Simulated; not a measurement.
# The 1T-VBrI monolayer under a gate

How does the 1T-VBrI monolayer take up charge from its gate?

Calculated with an electronic-structure code; plane-wave DFT, PBE-D3(BJ), built-in PAW.

## 1. Set-up

The cell holds 3 atoms: 1 I, 1 V and 1 Br. Cell: a = 3.908 Å, b = 3.908 Å, c = 37.398 Å, α = 90.0°, β = 90.0°, γ = 120.0°. Vacuum lies along c.

## 2. Relaxation

The starting cell is a guess, so the in-plane lattice and the atoms are relaxed first, with the slab cut off from its images along the normal.

Contents of input.yaml:

```yaml
crystal:
  lattice:
    - [3.9076655, 0.0, 0.0]
    - [-1.95383275, 3.3841375925, 0.0]
    - [0.0, 0.0, 37.3978810867]
  atoms:
    - { symbol: I, position: [0.6666666667, 0.3333333333, 0.4572451568] }
    - { symbol: V, position: [0.0, 0.0, 0.5043983402], spin: 1.0 }
    - { symbol: Br, position: [0.3333333333, 0.6666666667, 0.5427548432] }
  periodic: [true, true, false]
magnetization:
  spin_polarized: true
kpoints:
  mp_grid: { grid: [12, 12, 1] }
hamiltonian:
  xc: pbe
  dispersion: d3bj
scf:
  occupations: { method: fermi_dirac, width: 0.05 }
  convergence: { dr2_threshold: 1.0e-09 }
relax:
  f_tol: 0.004
  max_steps: 90
  cell: {}
output:
  write_potential: true
  write_density: true
  volumetric_format: npy
```

Run with:

```console
$ dft run input.yaml --threads 4 --pin off --max-ram 12288MiB --backend cpu --events-out ev --progress --plain --runs-dir out
```

Numbers of over 12 decimals in the logs are rounded to 6 here.

Log:

```text
Warning: relax.cell: scf.convergence.dr2_threshold = 1e-9 eV is looser than the 1.72231598699e-10 eV advised for a relaxation that steers and ends on the stress (1e-10 eV for each atom of the cell: 3, times the square of relax.cell.stress_2d_tol = 0.05 N/m over 13.2 Å (the atoms' height at the walk's start and 5 Å past either face), 3.788e-2 GPa, over a crystal's default 0.05). What an SCF threshold leaves in a stress goes as its square root, and in the free energy as the threshold itself, and one threshold admits the most on a small cell: [figures from the program's tests cut] Set scf.convergence.dr2_threshold to 1.72231598699e-10 eV or tighter. [rest of the remark cut]
Engine: dft, aarch64-unknown-linux-gnu
Pseudopotentials: kind: paw
Pseudopotential: I, paw, valence charge 17, recommended cutoff 420 eV (normal), I.paw
Pseudopotential: V, paw, valence charge 13, recommended cutoff 420 eV (normal), V.paw
Pseudopotential: Br, paw, valence charge 7, recommended cutoff 420 eV (normal), Br.paw
Functional definition: PBE
  parameter kappa = 0.804
  parameter beta = 0.066725
  exchange = pbe_x(kappa = kappa, mu = beta*pi^2/3)
  correlation = pbe_c(beta = beta)
Crystal: 3 atoms, lattice volume = 494.552 Å³
Basis set: ecut = 420 eV, 9797 PW (Γ), exchange–correlation on 54×54×500 points (8 copies of the dense FFT grid, shifted against one another)
Bands: 23, of which v1, the nominal top of the filled ones, is band 19 counted from 1 (18 counted from 0)
Symmetry: 6 space group operations
Space group: P3m1 (ITA 156), of the structure as read, at distance tolerance 7.9e-5 Å
Magnetic group: BNS 156.49 (UNI 1279), of the structure as read, at distance tolerance 7.9e-5 Å
k-points: 19 of 144 (time reversal used)
Non-local potential: I, projectors of the file, l = 0: 2, l = 1: 2, l = 2: 2, l = 3: 2
Non-local potential: V, projectors of the file, l = 0: 3, l = 1: 2, l = 2: 3, l = 3: 1
Non-local potential: Br, projectors of the file, l = 0: 2, l = 1: 2, l = 2: 2
PAW form: soft (Blöchl's): semilocal exchange-correlation on the pseudo side does not see the compensation charge
PAW one-centre angular grid: I, 590 points (default); XC on 64 Gauss nodes
PAW one-centre angular grid: V, 590 points (default); XC on 64 Gauss nodes
PAW one-centre angular grid: Br, 110 points (default); XC on 64 Gauss nodes
Initial density: superposition of atomic densities (neutral atoms: chi_scale 0, normalization atom)
Starting moments: Σ|m| = 1 μB on 1 of 3 sites
Initial wavefunctions: pseudopotential atomic-orbital guess
Functional: x = pbe(κ = 0.804, μ = 0.219515), c = pbe(β = 0.066725)
iter 1 solved again at ethr=2.07e-3 eV; its pass at ethr=3.10e-3 eV (dr2=7.67e-1 eV) is discarded
SCF iter   1: F=—  HF=-13209.536323 eV  |F-HF|=—  |Δ(HF+E_count)|=         —  Δρ=1.07e-2 (↑1.07e-2 ↓4.66e-3)  dr2=7.83e-1  dr2_m=1.41e-1  M=1.345 μB ∫|m|=1.353 μB  β_m=0.30  ethr=2.07e-3  ⟨swp⟩=1.1  Hψ=8377  notcnv=0
Mixer restart at iter 1: flushing history
preconditioner: auto → LDOS  [metal: Δε(μ)=0.028 eV  Ē_g=6.356 eV  σ=0.050 eV  W_gap=0.14  n_scr=20 (ndim 8)  ℏωp=6.9 eV  f_vac=0.803  D(μ)=7.28/eV (n_scr^D=18)]
spin=Collinear: LDOS preconditioning applied to the charge; magnetization (m = ρ↑ − ρ↓) channel mixes plain (no charge-response kernel on spin).
SCF iter   2: F=—  HF=-13209.844044 eV  |F-HF|=—  |Δ(HF+E_count)|=   3.08e-1  Δρ=8.64e-3 (↑8.64e-3 ↓4.83e-3)  dr2=2.42e-1  dr2_m=1.46e-1  M=1.522 μB ∫|m|=1.529 μB  β_m=0.65  ethr=2.07e-3  ⟨swp⟩=3.3  Hψ=1201  notcnv=0
SCF iter   3: F=—  HF=-13211.450441 eV  |F-HF|=—  |Δ(HF+E_count)|=         —  Δρ=1.69e-2 (↑1.69e-2 ↓1.59e-2)  dr2=4.77e-2  dr2_m=1.21e0  M=3.000 μB ∫|m|=3.056 μB  β_m=1.00  ethr=6.54e-4  ⟨swp⟩=4.4  Hψ=2150  notcnv=0  κ⁻¹=1.0e0(r=1)
SCF iter   4: F=—  HF=-13211.140318 eV  |F-HF|=—  |Δ(HF+E_count)|=   3.10e-1  Δρ=2.32e-3 (↑1.42e-3 ↓2.32e-3)  dr2=5.49e-2  dr2_m=3.37e-3  M=3.000 μB ∫|m|=3.129 μB  β_m=0.65  ethr=1.35e-4  ⟨swp⟩=4.4  Hψ=2460  notcnv=0  defer=15
SCF iter   5: F=—  HF=-13211.131810 eV  |F-HF|=—  |Δ(HF+E_count)|=   8.51e-3  Δρ=2.51e-3 (↑2.51e-3 ↓9.49e-4)  dr2=1.52e-2  dr2_m=1.28e-2  M=3.000 μB ∫|m|=3.172 μB  β_m=0.57  ethr=1.35e-4  ⟨swp⟩=3.7  Hψ=2025  notcnv=0  defer=15
SCF iter   6: F=—  HF=-13211.129387 eV  |F-HF|=—  |Δ(HF+E_count)|=   2.42e-3  Δρ=9.77e-4 (↑9.77e-4 ↓4.02e-4)  dr2=4.63e-3  dr2_m=2.04e-3  M=3.000 μB ∫|m|=3.173 μB  β_m=0.67  ethr=4.11e-5  ⟨swp⟩=3.6  Hψ=2073  notcnv=0  defer=15
SCF iter   7: F=—  HF=-13211.129679 eV  |F-HF|=—  |Δ(HF+E_count)|=   2.91e-4  Δρ=4.45e-4 (↑4.45e-4 ↓3.17e-4)  dr2=3.33e-3  dr2_m=5.10e-4  M=3.000 μB ∫|m|=3.175 μB  β_m=0.54  ethr=1.25e-5  ⟨swp⟩=3.1  Hψ=1929  notcnv=0  defer=15
SCF iter   8: F=—  HF=-13211.129106 eV  |F-HF|=—  |Δ(HF+E_count)|=   5.72e-4  Δρ=1.14e-4 (↑1.14e-4 ↓7.62e-5)  dr2=2.48e-4  dr2_m=2.84e-5  M=3.000 μB ∫|m|=3.176 μB  β_m=0.72  ethr=9.01e-6  ⟨swp⟩=2.6  Hψ=1282  notcnv=0  defer=15
SCF iter   9: F=—  HF=-13211.129058 eV  |F-HF|=—  |Δ(HF+E_count)|=   4.82e-5  Δρ=2.47e-5 (↑2.47e-5 ↓2.35e-5)  dr2=5.77e-5  dr2_m=8.27e-7  M=3.000 μB ∫|m|=3.179 μB  β_m=0.60  ethr=6.70e-7  ⟨swp⟩=2.6  Hψ=1405  notcnv=0  defer=16
SCF iter  10: F=—  HF=-13211.129052 eV  |F-HF|=—  |Δ(HF+E_count)|=   6.41e-6  Δρ=1.07e-5 (↑9.21e-6 ↓1.07e-5)  dr2=5.72e-6  dr2_m=1.88e-7  M=3.000 μB ∫|m|=3.179 μB  β_m=0.55  ethr=1.56e-7  ⟨swp⟩=2.9  Hψ=1354  notcnv=0  defer=16
SCF iter  11: F=—  HF=-13211.129051 eV  |F-HF|=—  |Δ(HF+E_count)|=   1.32e-6  Δρ=3.52e-6 (↑3.52e-6 ↓2.87e-6)  dr2=8.06e-8  dr2_m=4.01e-8  M=3.000 μB ∫|m|=3.180 μB  β_m=0.61  ethr=1.55e-8  ⟨swp⟩=2.9  Hψ=1425  notcnv=0  defer=16
SCF iter  12: F=—  HF=-13211.129051 eV  |F-HF|=—  |Δ(HF+E_count)|=   9.46e-8  Δρ=1.21e-6 (↑1.21e-6 ↓1.02e-6)  dr2=3.58e-9  dr2_m=5.07e-9  M=3.000 μB ∫|m|=3.180 μB  β_m=0.72  ethr=2.18e-10  ⟨swp⟩=3.9  Hψ=2067  notcnv=0  defer=16
SCF iter  13: F=—  HF=-13211.129051 eV  |F-HF|=—  |Δ(HF+E_count)|=   2.29e-8  Δρ=3.69e-7 (↑3.69e-7 ↓2.79e-7)  dr2=1.69e-9  dr2_m=3.48e-10  M=3.000 μB ∫|m|=3.180 μB  β_m=0.71  ethr=9.69e-12  ⟨swp⟩=3.2  Hψ=1870  notcnv=0  defer=16
SCF iter  14: F=-13211.129051 eV  HF=-13211.129051 eV  |F-HF|=1.38e-10  |Δ(HF+E_count)|=  8.79e-10  Δρ=1.13e-7 (↑1.13e-7 ↓7.60e-8)  dr2=2.28e-10  dr2_m=2.54e-11  M=3.000 μB ∫|m|=3.180 μB  ethr=2.70e-12  ⟨swp⟩=8.3  Hψ=6232  notcnv=0
SCF 1 converged in 14 iterations: F = -13211.129051 eV  dr2 = 2.28e-10
  greatest PAW one-centre occupation: 0.999 electrons in one spin orbital (limit 2), on the V atom at site 1 (counted from 0), in its partial waves of l = 0
[...]
relax step   5: F+E_penalty+E_count = -13211.16540748 eV  Δ(F+E_penalty+E_count) = -8.755e-5 eV  max|allowed force component| = 1.926e-3 eV/Å  Δτ_max = 0.0033 Å  P = +0.016 N/m  Ω = 497.068 Å³  energy of the carried Pulay correction = -6.465e-5 eV  fix = [c, alpha, beta]  reactions: c +0.000 N/m  (7 SCF iters, accepted)
[...]
relax step   6: F+E_penalty+E_count = -13211.16540672 eV  Δ(F+E_penalty+E_count) = +7.583e-7 eV  max|allowed force component| = 5.010e-4 eV/Å  Δτ_max = 0.0001 Å  P = +0.008 N/m  Ω = 497.198 Å³  energy of the carried Pulay correction = -6.800e-5 eV  fix = [c, alpha, beta]  reactions: c +0.000 N/m  (6 SCF iters, accepted)
Initial wavefunctions: pseudopotential atomic-orbital guess (no wavefunctions were taken with the density)
iter 1 solved again at ethr=9.39e-7 eV; its pass at ethr=3.10e-3 eV (dr2=3.48e-4 eV) is discarded
SCF iter   1: F=—  HF=-13211.163302 eV  |F-HF|=—  |Δ(HF+E_count)|=         —  Δρ=2.78e-5 (↑2.78e-5 ↓2.71e-5)  dr2=3.17e-7  dr2_m=1.98e-8  M=3.000 μB ∫|m|=3.181 μB  β_m=0.65  ethr=9.39e-7  ⟨swp⟩=5.4  Hψ=10300  notcnv=0
eigensolver tolerance schedule: the retry pair's looser diagonalisation over-reported the residual by 1095.29 of it (diagonalisation noise at 0.50 of the residual, at the tolerance the schedule requests for it); recorded, not acted on — ethr = c·dr2/N_el stays at c = 1.0e-1
preconditioner: auto → Resta (q_TF=auto, 1.769 Å⁻¹)  ε∞=1.8  [insulator: Δε(μ)=1.250 eV  Ē_g=8.259 eV  σ=0.050 eV  W_gap=1.00  n_scr=20 (ndim 8)  ℏωp=7.3 eV  f_vac=0.811  D(μ)=0.00/eV (n_scr^D=0)  ε∞_Penn≈1.8  vacuum switching on, ρ_ref=4.9e-3 e/Å³]
spin=Collinear: Resta preconditioning applied to the charge; magnetization (m = ρ↑ − ρ↓) channel mixes plain (no charge-response kernel on spin).
SCF iter   2: F=—  HF=-13211.164960 eV  |F-HF|=—  |Δ(HF+E_count)|=   1.66e-3  Δρ=9.74e-6 (↑9.74e-6 ↓9.53e-6)  dr2=4.31e-8  dr2_m=2.64e-9  M=3.000 μB ∫|m|=3.181 μB  β_m=0.63  ethr=8.57e-10  ⟨swp⟩=4.9  Hψ=2678  notcnv=0
SCF iter   3: F=—  HF=-13211.165457 eV  |F-HF|=—  |Δ(HF+E_count)|=   4.97e-4  Δρ=1.06e-6 (↑1.06e-6 ↓7.65e-7)  dr2=3.28e-9  dr2_m=5.11e-10  M=3.000 μB ∫|m|=3.181 μB  β_m=0.59  ethr=1.16e-10  ⟨swp⟩=3.9  Hψ=1930  notcnv=0
iter 4 met the thresholds in force, and the SCF goes on: an eigenvalue changes by 0.41 meV, over its tolerance of 0.06 meV (output.eigenvalues, Limitations)
SCF iter   4: F=-13211.165471 eV  HF=-13211.165470 eV  |F-HF|=1.08e-6  |Δ(HF+E_count)|=   1.31e-5  Δρ=1.68e-7 (↑1.68e-7 ↓1.56e-7)  dr2=4.64e-10  dr2_m=8.85e-12  M=3.000 μB ∫|m|=3.181 μB  β_m=0.61  ethr=2.70e-12  ⟨swp⟩=15.4  Hψ=7481  notcnv=0
iter 5 met the thresholds in force, and the SCF goes on: an eigenvalue changes by 0.17 meV, over its tolerance of 0.05 meV (output.eigenvalues, Limitations)
SCF iter   5: F=-13211.165471 eV  HF=-13211.165471 eV  |F-HF|=6.46e-8  |Δ(HF+E_count)|=   1.02e-6  Δρ=4.84e-8 (↑4.84e-8 ↓4.60e-8)  dr2=1.30e-10  dr2_m=2.45e-12  M=3.000 μB ∫|m|=3.181 μB  β_m=1.00  ethr=1.25e-12  ⟨swp⟩=7.8  Hψ=5389  notcnv=0
Mixer restart at iter 5: flushing history
SCF iter   6: F=-13211.165471 eV  HF=-13211.165471 eV  |F-HF|=1.63e-9  |Δ(HF+E_count)|=   6.50e-8  Δρ=9.96e-8 (↑9.96e-8 ↓7.56e-8)  dr2=1.64e-9  dr2_m=2.26e-12  M=3.000 μB ∫|m|=3.181 μB  β_m=1.00  ethr=1.00e-12  ⟨swp⟩=3.6  Hψ=1808  notcnv=0  κ⁻¹=1.0e0(r=1)
SCF iter   7: F=-13211.165471 eV  HF=-13211.165471 eV  |F-HF|=1.82e-11  |Δ(HF+E_count)|=  2.49e-10  Δρ=1.40e-8 (↑1.40e-8 ↓1.19e-8)  dr2=1.65e-11  dr2_m=5.34e-14  M=3.000 μB ∫|m|=3.181 μB  ethr=1.00e-12  ⟨swp⟩=8.4  Hψ=5650  notcnv=0
SCF 7 converged in 7 iterations: F = -13211.165471 eV  dr2 = 1.65e-11
relax step   7: F+E_penalty+E_count = -13211.16547093 eV  Δ(F+E_penalty+E_count) = -6.421e-5 eV  max|allowed force component| = 4.860e-4 eV/Å  Δτ_max = 0.0000 Å  P = +0.008 N/m  Ω = 497.198 Å³  fix = [c, alpha, beta]  reactions: c +0.000 N/m  stress off target by 7.78e-3 N/m on what of the cell is left free  SCF on the basis re-selected at this cell (its energy is not comparable with the rows above)  (7 SCF iters)
basis re-selected at this cell: Δ(F+E_penalty+E_count) = -6.421e-5 eV, ΔP = +0.000 N/m vs the last step (what re-selecting the basis moved, of the pressure what is left beyond the Pulay correction that the steps carried, after the strain that the cell walked since its last selection, with what the two solves' SCF thresholds leave and, on support functions, any second-order correction that the steps lacked; it is no m [...]
WARN: The output density's exchange-correlation potential varies sharply where the density is thin. Do not read a vacuum level from v_tot or v_xc, or from such a field of the output density. On a cell that repeats whose density bears no net charge and no dipole along the vacuum's axis use v_es (v_loc + v_h of the components); under efield.dipole_correction with no amplitude use v_es + v_field, which holds any externa [...]
SCF converged after 7 iterations
an eigenvalue changed by more than its tolerance at an iteration that met the thresholds in force, so the SCF went on 2 times, its first undamped step at iteration 5: the last check found none over its tolerance
Magnetization: 3.0000 μB (20.0000 up, 17.0000 down)
Absolute magnetization: 3.1824 μB (∫|ρ↑−ρ↓|, with the PAW one-centre terms)
Spin contamination: 0.0223 ħ² per cell (⟨S²⟩ above its minimum at these occupations)
Per-site moments (μB) at R_I (Å): [(-0.031944, 1.152900), (2.550921, 1.097502), (-0.014550, 1.097502)]
Free energy (F): -13211.165471 eV
Harris-Foulkes:  -13211.165471 eV  (|F-HF|=1.82e-11)
Internal energy: -13211.165469 eV  (E = F + TS)
E sigma→0 (E₀):  -13211.165470 eV
Entropy (-TS):   -0.000002 eV (-0.001 meV/atom)
Fermi energy:    -3.834608 eV
--- Per-component energies (eV) ---
  E_band       = -1079.049504
  E_kinetic    = 656.972472
  E_local      = -76868.446279  (includes V_loc(G=0)·N_el)
  E_nonlocal   = -58.620550
  E_hartree    = 38109.709755
  E_xc         = -521.022781
  E_vxc        = -394.853405  (∫ρ·V_xc dr)
  E_paw        = -8180.880233  (= ΣΔE_a)
  E_vpaw       = -633.521464  (= ΣTr[D̂ρ^β])
  E_aug_tail   = 0.000269  (compensation charges beyond the density's cutoff)
  E_ewald      = 33651.875793
  E_disp       = -0.753914  (pairwise vdW)
  E_smearing   = -0.000002  (= −TS)
  E_closure    = -0.000000  (closes the sum)
  Σ components = -13211.165471   (vs F -13211.165471, Δ=0.00e0)
--- Forces (eV/Å), atoms counted from 1 ---
  atom   1  I     -0.00000000     0.00000000    -0.00048618
  atom   2  V     -0.00000000    -0.00000000     0.00032432
  atom   3  Br     0.00000000    -0.00000000     0.00016143
  max |Σ_I F_I| component: 4.29e-7 eV/Å
--- 2D stress c σ (N/m, compression-positive) ---
        0.007779       0.000000      -0.000000
        0.000000       0.007779      -0.000000
       -0.000000      -0.000000       0.000000
  P = ½ c Tr σ = 0.0078 N/m
--- Band table (eV; the first three rows and the last of 38) ---
  k-point 0 ↑: bands = [... 15 lower, -6.4247, -6.4247, -5.0649, -5.0649, -4.8147, -2.7683, -2.7683, -1.7078]
  k-point 1 ↑: bands = [... 15 lower, -6.8007, -6.5503, -5.0401, -4.9706, -4.7232, -2.9708, -2.8011, -1.4593]
  k-point 2 ↑: bands = [... 15 lower, -7.1110, -6.8207, -5.0837, -4.7958, -4.5722, -3.2165, -2.8575, -0.9024]
  k-point 18 ↓: bands = [... 15 lower, -7.9434, -7.6395, -2.1576, -1.9978, -1.9877, -1.8045, -1.5187, 0.7951]
  the weakly bound empty levels are not read free of the cell's end (no_gap_told)
--- Relaxed structure (6 steps of the walk, 6 accepted, 1 SCFs on fresh bases) ---
  F+E_penalty+E_count = -13211.16547093 eV   max|allowed force component| = 4.860e-4 eV/Å   (the final SCF, on the basis selected at the relaxed cell)
  cell:  # Å, volume = 497.1983 Å³
    - [3.918104, 0, 0]
    - [-1.959052, 3.393178, 0]
    - [0, 0, 37.3978810867]
  atoms:
    - { symbol: I, position: [0.666667, 0.333333, 0.459721] }
    - { symbol: V, position: [-1.3910205822132724e-18, 0, 0.503613] }
    - { symbol: Br, position: [0.333333, 0.666667, 0.541064] }
```

Wall time 71 s (4 threads of Arm Neoverse V2, shared host); peak memory 0.91 GiB; 4.6 min of CPU time.

The steps of the relaxation:

```
step  energy less that of the first step (eV)  largest force component (eV/Å)  volume (Å³)
   1                                   0.0000                          0.5351       494.55
   2                                  -0.0161                          0.3862       498.94
   3                                  -0.0359                          0.0802       496.85
   4                                  -0.0363                          0.0346       496.90
   5                                  -0.0364                          0.0019       497.07
   6                                  -0.0364                          0.0005       497.20
  7*                                  -0.0364                          0.0005       497.20
```

Relaxation steps marked * repeat the geometry before them on a plane-wave basis chosen anew for their cell, so energy and pressure can jump there.

Forces are held to the 6 operations that the run works with; a distortion that breaks them can't arise in this run.

```
cell as run  before  after  change
      a (Å)   3.908  3.918  +0.3 %
      b (Å)   3.908  3.918  +0.3 %
```

The atoms that moved most (Å, along periodic axes as changes of fractional coordinates times the final cell, across vacuum about the mean position):

```
atom     dx     dy      dz  length
  I1  0.000  0.000   0.093   0.093
 Br3  0.000  0.000  -0.063   0.063
  V2  0.000  0.000  -0.029   0.029
```

Final coordinates:

```
I V Br
1.0
     3.91810    0.00000    0.00000
    -1.95905    3.39318    0.00000
     0.00000    0.00000   37.39788
I V Br
1 1 1
Direct
  0.66667 0.33333 0.45972
  0.00000 0.00000 0.50361
  0.33333 0.66667 0.54106
```

Numbers from this step:

```yaml
total_moment: 3.000 μB
site_moments: -0.03194, 2.551, -0.01455 μB
```

Site moment by atom:

| atom | site moment (μB) |
| --- | --- |
| I1 | -0.03 |
| V2 | 2.55 |
| Br3 | -0.01 |

The lattice constant a goes from 3.908 to 3.918 Å.

[end of part 1 of 4]

[Logs are printed without paths, hosts, clocks, repeated set-up lines and the standing remarks that a program may print on its own settings, such as how far it seeks lower states.]

[Hosts, paths, dates, database ids (printed as entryN), source tags and the programs' standing remarks are cut or masked in the printed files.]

[Maps of the electrostatic potential energy from the program leave out the sawtooth potential of an applied field or a dipole correction, so their vacuum need not be flat; planar profiles and work functions include it.]
